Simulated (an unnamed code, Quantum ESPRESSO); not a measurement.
# AlP, zinc blende or diamond type, strained in the (001) plane: the gap on the mesh at a withheld member of a series

Method. Quantum ESPRESSO 7.5, PBE, GBRV ultrasoft. The cubic cell is relaxed first; each member is held at its strain in the plane while the axis along [001] relaxes. pwcond (ikind = 0) gives the complex bands along [001] at three points across. Fixed occupations. The series steps biaxial strain in the plane.

| biaxial strain in the plane | gap on the mesh (eV) |
| --- | --- |
| -4 % | 1.272 |
| -3 % | 1.367 |
| -2 % | 1.459 |
| -1 % | 1.548 |
| 0 % | 1.621 |
| 2 % | 1.414 |
| 3 % | 1.320 |
| 4 % | 1.231 |

One more run was made and is withheld. What is the gap on the mesh at 1 %?

**Fit.** The rows at 0 % and 2 % give a slope of (1.414 − (1.621))/(2 − (0)) = −0.1035, so a straight line gives 1.518 eV. A parabola through these and the row at -1 % gives 1.576 eV.

**Check.** 1.515 eV. The line misses by +0.003 and the parabola by +0.061 eV. The line does better here.

**Limits.** Atoms keep their symmetric sites, so polar or tilted distortions are left out; semilocal gaps and decay constants are too small; no spin-orbit coupling; three points across.

Measured cost of this study's runs, whether or not they are used above (PBE, AlP, 4 atoms), all on 4 MPI ranks of Intel Xeon Platinum 8488C (Sapphire Rapids), shared host:

| program | run | k-mesh | cutoff | runs | wall time |
| --- | --- | --- | --- | --- | --- |
| Quantum ESPRESSO's pw.x | cell relaxation | 6×6×6 | 50 Ry | 9 | 14 to 38 s each |
| Quantum ESPRESSO's pw.x | SCF | 6×6×6 | 40 Ry | 9 | 5 to 5.5 s each |
| Quantum ESPRESSO's pwcond.x | complex bands | – | – | 8 | 85 s to 1.9 min each |

Each time is that of one step. Some steps read the files of earlier runs, which need not all be listed here.
